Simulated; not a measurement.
# Calculated records

```json
{"subject": "(CaO)2(CdO)1 [001] superlattice, started as rocksalt type: relaxing the cell for a phonon run", "lattice_ang": [[2.3744, 2.3744, 0.0], [-2.3744, 2.3744, 0.0], [2.3744, 0.0, 7.0701]], "atoms": [["Ca", 0.0028, 0.9972, 0.9944], ["Ca", 0.3305, 0.6695, 0.339], ["Cd", 0.6667, 0.3333, 0.6667], ["O", 0.4993, 0.5007, 0.0015], ["O", 0.8341, 0.1659, 0.3319], ["O", 0.1667, 0.8333, 0.6667]], "method": "DFT PBEsol, scalar-relativistic, plane waves, PAW", "program": "unnamed code", "settings_of_one_run": "cutoff 420 eV, 8×8×8 k-mesh, fixed occupations", "cost": "3 runs, 12 s in all on 8 threads of Intel Xeon 6975P-C (Granite Rapids), shared host (the runs of this entry)", "notes": "The structure was built from a prototype and need not be the compound’s stable phase. The starting cell was built on a prototype and not taken from a measurement, so the phase need not exist.", "results": {"space_group_after_relaxation_within_0p01_a": "I4/mmm", "lattice_constant_a": "3.358 Å", "lattice_constant_b": "3.358 Å", "lattice_constant_c": "14.140 Å", "volume_per_atom": "13.3 Å³", "gap_on_the_k_mesh": "1.63 eV"}}
```

[Logs are printed without paths, hosts, clocks, repeated set-up lines and the standing remarks that a program may print on its own settings, such as how far it seeks lower states.]

[Hosts, paths, dates, database ids (printed as entryN), source tags and the programs' standing remarks are cut or masked in the printed files.]
